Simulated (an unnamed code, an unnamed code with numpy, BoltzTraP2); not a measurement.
# RbLiH2 (invented, started as alpha-NaFeO2): deformation potentials from strained cells, part 2 of 2

Aim: how do the band edges of RbLiH2 (invented, started as alpha-NaFeO2) move and split under small strains? The cell was relaxed beforehand at this level; its volume lies 2.1 % under that of the starting entry.

unnamed code; DFT PBEsol, scalar-relativistic, plane waves, PAW.

So far. Step 5 (Strained cell: uniform, -0.5 %): The pressure is 0.28 GPa.

## 8. Strained cell: along z, +0.5 %

A stretch along z gives the potentials and stresses for that axis.

The cell differs from the one that the last finished run ended in (a 6.364 → 6.395 Å, b 6.364 → 6.395 Å, c 6.367 → 6.395 Å).

Input file input.yaml:

```yaml
crystal:
  lattice:
    - [1.751439845, 1.0111944375, 6.066957857]
    - [-1.751439845, 1.0111944375, 6.066957857]
    - [0.0, -2.0223883604, 6.0669579437]
  atoms:
    - { symbol: Li, position: [1.0, 0.0, 0.0] }
    - { symbol: Rb, position: [0.5, 0.5, 0.5] }
    - { symbol: H, position: [0.2721795104, 0.2721795104, 0.2721795104] }
    - { symbol: H, position: [0.7278204896, 0.7278204896, 0.7278204896] }
kpoints:
  mp_grid: { grid: [6, 6, 6] }
hamiltonian:
  xc: pbesol
scf:
  occupations: { method: gaussian, width: 0.01 }
  n_extra_bands: 7
output:
  forces: true
  stress: true
  eigenvalues: true
  eigenstates:
    kpoints:
      - [0.0, 0.0, 0.0]
      - [-0.001694311, 0.498748204, 0.498748204]
      - [0.498748204, -0.001694311, 0.498748204]
      - [0.498748204, 0.498748204, -0.001694311]
      - [-0.033467159, -0.033467159, 0.481813935]
      - [-0.033467159, 0.481813935, -0.033467159]
      - [0.481813935, -0.033467159, -0.033467159]
  write_potential: true
  volumetric_format: npy
relax:
  adjacent_minimum: "off"
  f_tol: 0.002
  max_steps: 30
```

On the command line:

```
$ dft run input.yaml --threads 2 --pin off --max-ram 5120MiB --backend cpu --events-out ev --progress --plain --runs-dir out
```

Numbers of over 12 decimals in the logs are rounded to 6 here.

Output:

```text
[...]
Crystal: 4 atoms, lattice volume = 64.469 Å³
Basis set: ecut = 420 eV, 1251 PW (Γ), FFT grids on a1−a2, a2, −a2+a3, exchange–correlation on 48×90×48 points (8 copies of the dense FFT grid, shifted against one another)
Bands: 14, of which v1, the nominal top of the filled ones, is band 7 counted from 1 (6 counted from 0)
Symmetry: 12 space group operations
[...]
--- Relaxed structure (3 steps of the walk, 2 accepted, 0 SCFs on fresh bases) ---
  F+E_penalty+E_count = -3451.71528533 eV   max|allowed force component| = 3.575e-6 eV/Å
  atoms:
    - { symbol: Li, position: [1.000000, 0.0, 0.0] }
    - { symbol: Rb, position: [0.500000, 0.500000, 0.500000] }
    - { symbol: H, position: [0.272001, 0.272001, 0.272001] }
    - { symbol: H, position: [0.727999, 0.727999, 0.727999] }
[key lines of the parts left out:]
SCF converged after 5 iterations
Free energy (F): -3451.715285 eV
Fermi energy:    3.869059 eV
P = ⅓ Tr σ = -0.1102 GPa (-1.102 kbar)
```

The job ended after 8.6 s (2 threads of Arm Neoverse N1, shared host; peak memory 0.32 GiB; 11 s of CPU time).

From the run's Fermi level; bands 1 to 7 are filled. Levels at the listed points:

| k1 | k2 | k3 | band 5 (eV) | band 6 (eV) | band 7 (eV) | band 8 (eV) | band 9 (eV) | band 10 (eV) |
| --- | --- | --- | --- | --- | --- | --- | --- | --- |
| 0 | 0 | 0 | -11.39 | -4.668 | -1.733 | 1.239 | 5.706 | 5.706 |
| -0.0017 | 0.4987 | 0.4987 | -11.74 | -2.265 | -2.127 | 1.242 | 3.589 | 4.166 |
| 0.4987 | -0.0017 | 0.4987 | -11.74 | -2.265 | -2.127 | 1.242 | 3.589 | 4.166 |
| 0.4987 | 0.4987 | -0.0017 | -11.74 | -2.265 | -2.127 | 1.242 | 3.589 | 4.166 |
| -0.0335 | -0.0335 | 0.4818 | -11.74 | -2.959 | -1.239 | 1.383 | 2.722 | 3.919 |
| -0.0335 | 0.4818 | -0.0335 | -11.74 | -2.959 | -1.239 | 1.383 | 2.722 | 3.919 |
| 0.4818 | -0.0335 | -0.0335 | -11.74 | -2.959 | -1.239 | 1.383 | 2.722 | 3.919 |

## 9. Strained cell: along z, -0.5 %

The opposite sign, so that central differences cancel the even orders.

The cell differs from the one that the last finished run ended in (a 6.395 → 6.338 Å, b 6.395 → 6.338 Å, c 6.395 → 6.338 Å, α 31.8 → 32.1°, β 31.8 → 32.1°, γ 31.8 → 32.1°).

Changes to input.yaml since step 8:

```diff
@@ -2,5 +2,5 @@
   lattice:
-    - [1.751439845, 1.0111944375, 6.066957857]
-    - [-1.751439845, 1.0111944375, 6.066957857]
-    - [0.0, -2.0223883604, 6.0669579437]
+    - [1.751439845, 1.0111944375, 6.0065901172]
+    - [-1.751439845, 1.0111944375, 6.0065901172]
+    - [0.0, -2.0223883604, 6.0065902029]
   atoms:
```

Output:

```text
[...]
Crystal: 4 atoms, lattice volume = 63.828 Å³
Basis set: ecut = 420 eV, 1245 PW (Γ), FFT grids on a1−a2, a2, −a2+a3, exchange–correlation on 48×90×48 points (8 copies of the dense FFT grid, shifted against one another)
Bands: 14, of which v1, the nominal top of the filled ones, is band 7 counted from 1 (6 counted from 0)
Symmetry: 12 space group operations
[...]
--- Relaxed structure (3 steps of the walk, 2 accepted, 0 SCFs on fresh bases) ---
  F+E_penalty+E_count = -3451.71526401 eV   max|allowed force component| = 9.053e-6 eV/Å
  atoms:
    - { symbol: Li, position: [1.0, 0.0, 0.0] }
    - { symbol: Rb, position: [0.5, 0.5, 0.5] }
    - { symbol: H, position: [0.272367, 0.272367, 0.272367] }
    - { symbol: H, position: [0.727633, 0.727633, 0.727633] }
[key lines of the parts left out:]
SCF converged after 5 iterations
Free energy (F): -3451.715264 eV
Fermi energy:    3.936873 eV
P = ⅓ Tr σ = 0.1038 GPa (1.038 kbar)
```

Run time: 8.7 s. Hardware: 2 threads; peak memory 0.32 GiB.

From the run's Fermi level; bands 1 to 7 are filled. Levels at the listed points:

| k1 | k2 | k3 | band 5 (eV) | band 6 (eV) | band 7 (eV) | band 8 (eV) | band 9 (eV) | band 10 (eV) |
| --- | --- | --- | --- | --- | --- | --- | --- | --- |
| 0 | 0 | 0 | -11.36 | -4.697 | -1.683 | 1.271 | 5.715 | 5.715 |
| -0.0017 | 0.4987 | 0.4987 | -11.73 | -2.286 | -2.141 | 1.237 | 3.625 | 4.209 |
| 0.4987 | -0.0017 | 0.4987 | -11.73 | -2.286 | -2.141 | 1.237 | 3.625 | 4.209 |
| 0.4987 | 0.4987 | -0.0017 | -11.73 | -2.286 | -2.141 | 1.237 | 3.625 | 4.209 |
| -0.0335 | -0.0335 | 0.4818 | -11.72 | -2.995 | -1.237 | 1.381 | 2.747 | 3.955 |
| -0.0335 | 0.4818 | -0.0335 | -11.72 | -2.995 | -1.237 | 1.381 | 2.747 | 3.955 |
| 0.4818 | -0.0335 | -0.0335 | -11.72 | -2.995 | -1.237 | 1.381 | 2.747 | 3.955 |

## 10. Deformation potentials

Levels of different cells share no zero. Differences between bands need none; single edges are taken against a deep semicore band.

This step: DFT PBEsol, scalar-relativistic, plane waves, PAW (unnamed code with numpy post-processing).

This step gave:

```yaml
conduction_volume_potential: 3.491 eV, from the deepest semicore band
valence_volume_potential: 2.323 eV, from the deepest semicore band
longitudinal_constants: 19.3, 19.3, 50.5 GPa, along x, y and z of the run's Cartesian frame, ions relaxed
modulus_for_uniform_scaling_voigt: 18.3 GPa
bulk_modulus: 17.9 GPa
volume_deformation_potential_of_the_gap: 1.168 eV, dE_gap/dlnV
pressure_coefficient_of_the_gap: -68.1 meV/GPa
```

Central differences at +-0.005; hydro per unit volume strain; mean over a degenerate set; potential at the nuclei: smooth potential under a Gaussian of 0.2 Å, mean over atoms; neither reference gives absolute potentials. Deformation, by row:

| strain | band | point | kx (Å⁻¹) | ky (Å⁻¹) | kz (Å⁻¹) | dE/d(strain), from the electrostatic potential at the nuclei (eV) | the same from the deepest semicore band (eV) | lowest branch less the mean (eV) | highest branch less the mean (eV) |
| --- | --- | --- | --- | --- | --- | --- | --- | --- | --- |
| hydro | conduction | Γ | 0 | 0 | 0 | - | 2.405 | - | - |
| hydro | conduction | F | 0.896 | 0.517 | -0.348 | - | 3.491 | - | - |
| hydro | valence | (0.03,0.03,0.52) | 0 | 1.004 | -0.203 | - | 2.323 | - | - |
| xx | conduction | Γ | 0 | 0 | 0 | - | 4.79 | - | - |
| xx | conduction | F | 0.896 | 0.517 | -0.348 | - | 5.39 | - | - |
| xx | conduction | F | 0 | -1.035 | -0.348 | - | 2.98 | - | - |
| xx | valence | (0.03,0.03,0.52) | 0 | 1.004 | -0.203 | - | 7.695 | - | - |
| xx | valence | (0.03,0.03,0.52) | 0.869 | -0.502 | -0.203 | - | 0.976 | - | - |
| zz | conduction | Γ | 0 | 0 | 0 | - | -2.374 | - | - |
| zz | conduction | F | 0.896 | 0.517 | -0.348 | - | 1.293 | - | - |
| zz | valence | (0.03,0.03,0.52) | 0 | 1.004 | -0.203 | - | 0.533 | - | - |

One per cent more volume, by uniform scaling, moves the gap of 2.48 eV by +12 meV.

## 11. What came out

| Item | Value |
| --- | --- |
| conduction volume potential | 3.491 eV, from the deepest semicore band |
| valence volume potential | 2.323 eV, from the deepest semicore band |
| longitudinal constants | 19.3, 19.3, 50.5 GPa, along x, y and z of the run's Cartesian frame, ions relaxed |
| modulus for uniform scaling (Voigt) | 18.3 GPa |
| bulk modulus | 17.9 GPa |
| volume deformation potential of the gap | 1.168 eV, dE_gap/dlnV |
| pressure coefficient of the gap | -68.1 meV/GPa |

In words: The gap changes by 1.17 eV per unit of uniform volume strain, and by -68 meV per GPa of hydrostatic pressure. Uniform shrinking of the cell narrows the gap. Differences between bands need no reference. Shifts of a single edge depend on the reference, and the one used here is not absolute. Spin–orbit coupling is left out, which can shift and split bands of the heavier elements. The structure was built on a prototype and is not known to exist; its stability against other structures was not tested. A zone-centre mode is imaginary: this structure is unstable and would distort. An elastic constant combination is negative: this structure is mechanically unstable. A valley off the symmetry points is so flat that its masses mean little at room temperature. Below cubic symmetry pressure strains the axes unequally, so the pressure coefficient is built from the potentials along the axes and differs from −a/B.

[Launcher and loader lines and one remark on files are left out of these logs.]

[Logs are printed without paths, hosts, clocks, repeated set-up lines and the standing remarks that a program may print on its own settings, such as how far it seeks lower states.]

[Hosts, paths, dates, database ids (printed as entryN), source tags and the programs' standing remarks are cut or masked in the printed files.]
